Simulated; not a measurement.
# SiGeH2 (chair-type functionalised monolayer): the gap up the ladder of methods, part 2 of 2

Aim: the gap of SiGeH2 (chair-type functionalised monolayer) at several levels of theory on one structure, with the time that each takes.

Density functionals, hybrids and G0W0, plane waves, PAW. Known limits of the many-body steps: finite bands, screening cutoff and k mesh; no spin-orbit coupling in G0W0; screening cutoff under 40 eV in some runs; crude mesh.

So far. Step 5 (PBE0 on the 3×3×1 mesh): Over mesh and listed points the gap is 3.403 eV, direct, at k = Γ. PBE0 against HSE06: 3.403 − 2.679 = +0.724 eV, with the same mesh, files and cutoff, and both edges at the same k points. Step 6 (G0W0@PBE, 6×6×1 mesh, 813 empty bands, screening to 90 …): Over 5 of 7 irreducible mesh points the G0W0 gap is 3.147 eV, direct, at k = Γ. The PBE gap of this run on the mesh is 1.795 eV.

In doubt: masses and optical values from hybrid runs of this build are listed as unsure, which bears on the screening that GW takes from such a start.

## 7. G0W0@HSE06, 6×6×1 mesh, 378 empty bands, screening to 54 eV, PAW set soft_1 files

This step: G0W0 on HSE06, plane waves, PAW; PAW set soft_1.

input.yaml reads:

```yaml
crystal:
  lattice:
    - [3.9728191049, 0.0, 0.0]
    - [-1.9864095525, 3.4405622695, 0.0]
    - [0.0, 0.0, 30.7]
  atoms:
    - { symbol: Si, position: [0.3333333333, 0.6666666667, 0.5125844937] }
    - { symbol: Ge, position: [0.6666666667, 0.3333333333, 0.4890252892] }
    - { symbol: H, position: [0.3333333333, 0.6666666667, 0.5614593608] }
    - { symbol: H, position: [0.6666666667, 0.3333333333, 0.4385406392] }
  periodic: [true, true, false]
kpoints:
  mp_grid: { grid: [6, 6, 1] }
hamiltonian:
  xc: hse06
  pseudopotentials: { kind: paw, paw: { folder: soft_1 } }
scf:
  occupations: { method: fixed }
gw:
  n_empty_bands: 378
  ecut_chi: 54.0
  qp_bands: [v2, c2]
  qp_kpoints: band_edges
  screening: { model: contour_deformation }
```

Command:

```console
> dft run input.yaml --threads 4 --pin off --max-ram 17510MiB --backend cpu --events-out ev --progress --plain --runs-dir out
```

Numbers of over 12 decimals in the logs are rounded to 6 here.

The program printed:

```text
[...]
Crystal: 4 atoms, lattice volume = 419.630 Å³
Basis set: ecut = 420 eV, 8251 PW (Γ)
Bands: 14, of which v1, the nominal top of the filled ones, is band 10 counted from 1 (9 counted from 0)
Symmetry: 6 space group operations
[...]
k-points: 7 of 36 (time reversal used)
[...]
1    11     -1.9852    -7.3285    -3.0615   -11.0401  0.7839    -1.3255    -1.3352  root
     1    12     -0.5624    -3.5004    -2.3424    -6.3669  0.8261    -0.0323    -0.0383  root
[...]
4     9     -8.4198   -16.1098     2.2381   -13.2088  0.7589    -9.0944    -9.0826  root
     4    10     -7.1335   -14.5598     1.2897   -12.8468  0.7642    -7.5609    -7.5567  root
     4    11     -0.8090    -5.0986    -2.9079    -8.5693  0.7997    -0.2387    -0.2463  root
     4    12     -0.6777    -6.7466    -3.3602   -10.7433  0.7717    -0.0301    -0.0412  root
[key lines of the parts left out:]
Free energy (F): -4963.694978 eV
Fermi energy:    -5.467610 eV
```

Elapsed: 2.6 min, on 4 threads of AMD EPYC 9R45, shared host; peak memory 2.8 GiB.

This step gave:

| Property | Result |
| --- | --- |
| bands summed | 388 |
| plane waves in the screening matrix | 403 |
| G0W0 gap over the corrected points | 3.658 eV |
| k of the valence top | 0, 0, 0 |
| k of the conduction bottom | 0, 0, 0 |
| starting gap on the mesh | 2.561 eV |
| Z at the valence top | 0.7794 |
| Z at the conduction bottom | 0.7866 |
| least direct G0W0 gap over the corrected points | 3.658 eV |

Over 5 of 7 irreducible mesh points the G0W0 gap is 3.658 eV, direct, at k = Γ. The HSE06 gap of this run on the mesh is 2.561 eV. The two states that bound the G0W0 gap lie that far apart at the start, so the correction of the gap is 3.658 − 2.561 = +1.097 eV. G0W0@HSE06 against G0W0@PBE with 388 bands (a further run, in the table below): 3.658 − 3.095 = +0.563 eV, with the same mesh, files and cutoffs, and both edges at the same k points.

## 8. The ladder

Each gap is the least one over the points named; times are wall times on shared hosts, not benchmarks. A G0W0 time includes the run's own self-consistent start. Runs with listed points see these and the mesh alone, so an edge that moves elsewhere is missed. Rows marked * are further runs, not shown as steps, whose inputs differ from the G0W0 step on the same start in the columns given; solver thresholds can differ too.

| level | mesh | files, cutoff | bands summed, screening | points | gap (eV) | valence top | conduction bottom | least direct gap (eV) | time |
| --- | --- | --- | --- | --- | --- | --- | --- | --- | --- |
| PBE | 6×6×1 | soft_1 PAW, 420 eV | - | mesh and path | 1.795 | Γ | Γ | 1.795 | 1.5 s |
| PBE+SOC | 6×6×1 | soft_1 PAW, 420 eV | - | mesh and path | 1.740 | Γ | Γ | 1.740 | 7.2 s |
| HSE06 | 3×3×1 | soft_1 PAW, 420 eV | - | mesh and listed points | 2.679 | Γ | Γ | 2.679 | 7.1 s |
| PBE0 | 3×3×1 | soft_1 PAW, 420 eV | - | mesh and listed points | 3.403 | Γ | Γ | 3.403 | 7 s |
| G0W0@PBE* | 6×6×1 | soft_1 PAW, 420 eV | 143, 27 eV | 5 of 7 irreducible mesh points | 2.942 | Γ | Γ | 2.942 | 10 s |
| G0W0@PBE* | 6×6×1 | soft_1 PAW, 420 eV | 388, 54 eV | 5 of 7 irreducible mesh points | 3.095 | Γ | Γ | 3.095 | 47 s |
| G0W0@PBE | 6×6×1 | soft_1 PAW, 420 eV | 823, 90 eV | 5 of 7 irreducible mesh points | 3.147 | Γ | Γ | 3.147 | 3.6 min |
| G0W0@PBE* | 6×6×1 | soft_1 PAW, 420 eV | 1504, 135 eV | 5 of 7 irreducible mesh points | 3.147 | Γ | Γ | 3.147 | 16 min |
| G0W0@PBE* | 3×3×1 | soft_1 PAW, 420 eV | 388, 54 eV | 2 of 3 irreducible mesh points | 2.707 | Γ | Γ | 2.707 | 13 s |
| G0W0@HSE06 | 6×6×1 | soft_1 PAW, 420 eV | 388, 54 eV | 5 of 7 irreducible mesh points | 3.658 | Γ | Γ | 3.658 | 2.6 min |

## 9. What came out

| Property | Result |
| --- | --- |
| PBE, over mesh and path | 1.795 eV |
| PBE+SOC, over mesh and path | 1.740 eV |
| HSE06, over mesh and listed points | 2.679 eV |
| PBE0, over mesh and listed points | 3.403 eV |
| G0W0@PBE (823 bands, 6×6×1), over 5 of 7 irreducible mesh points | 3.147 eV |
| G0W0@HSE06, over 5 of 7 irreducible mesh points | 3.658 eV |
| known limits | finite bands, screening cutoff and k mesh; no spin-orbit coupling in G0W0; screening cutoff under 40 eV in some runs; crude mesh |

**Reading.** The rows run from 1.740 eV (PBE+SOC) to 3.658 eV (G0W0@HSE06). They differ in mesh, bands and screening cutoff of G0W0 and the points over which the gap was sought as well as in level, so only pairs that share these are like for like. PBE+SOC against PBE: 1.740 − 1.795 = −0.055 eV, with the same mesh, set of files (read in its fully relativistic form for the spin-orbit run) and cutoff, and both edges at the same k points. PBE0 against HSE06: 3.403 − 2.679 = +0.724 eV, with the same mesh, files and cutoff, and both edges at the same k points. G0W0@HSE06 against G0W0@PBE with 388 bands: 3.658 − 3.095 = +0.563 eV, with the same mesh, files and cutoffs, and both edges at the same k points. G0W0@PBE (823 bands, 6×6×1) moves the gap of its own start on the mesh by 3.147 − 1.795 = +1.352 eV, between the same two levels. Both edges that PBE shows over mesh and path lie at k points where levels were corrected. Levels at other points were not corrected, so a lower G0W0 gap elsewhere in the zone is not ruled out. G0W0@HSE06 moves the gap of its own start on the mesh by 3.658 − 2.561 = +1.097 eV, between the same two levels. Both edges that HSE06 shows over mesh and listed points lie at k points where levels were corrected. Levels at other points were not corrected, so a lower G0W0 gap elsewhere in the zone is not ruled out. What spin-orbit coupling does to the G0W0 levels was not computed, so no sum with the G0W0 gap is formed. For G0W0@PBE: from 143 bands and 27 eV to 1504 bands and 135 eV the gap moves by 3.147 − 2.942 = +0.205 eV (rung by rung 2.942, 3.095, 3.147, 3.147 eV); bands and screening cutoff rise together, so their parts are not told apart. A line in one over the bands through the two highest rungs gives 3.147 + (3.147 − 3.147) × 823 / (1504 − 823) = 3.147 eV, and through the pair below 3.147 + (3.147 − 3.095) × 388 / (823 − 388) = 3.193 eV. The two differ by 0.046 eV, not under the 0.030 eV asked, so the law does not hold well over these rungs and the limit is not known. The other G0W0 rows are shown at one basis each (388 bands), so their distance from the limit is not known here. With the 3×3×1 mesh in place of the 6×6×1 mesh and all else as in the G0W0@PBE row with 388 bands, the gap differs by 2.707 − 3.095 = −0.388 eV, and that of the start by 1.771 − 1.795 = −0.024 eV. The G0W0 runs are scalar-relativistic. G0W0 is shown with one set of atomic data (soft_1 PAW), so the error from the files is not known here. A screening cutoff under 40 eV is crude: G0W0@PBE with 143 bands at 27 eV. The 3×3×1 mesh is crude for this cell: the images of its supercell lie only 12 Å apart.

[Paths, hosts, dates, memory and timing lines, banners, echoed tables and standing remarks are left out of the program output.]

[Logs are printed without paths, hosts, clocks, repeated set-up lines and the standing remarks that a program may print on its own settings, such as how far it seeks lower states.]

[Runs of the session that timed out or met a known fault of the program may be left out.]

[Cells called generated may have been cut or substituted from an entry of the Crystallography Open Database or the Materials Project.]

[Hosts, paths, dates, database ids (printed as entryN), source tags and the programs' standing remarks are cut or masked in the printed files.]
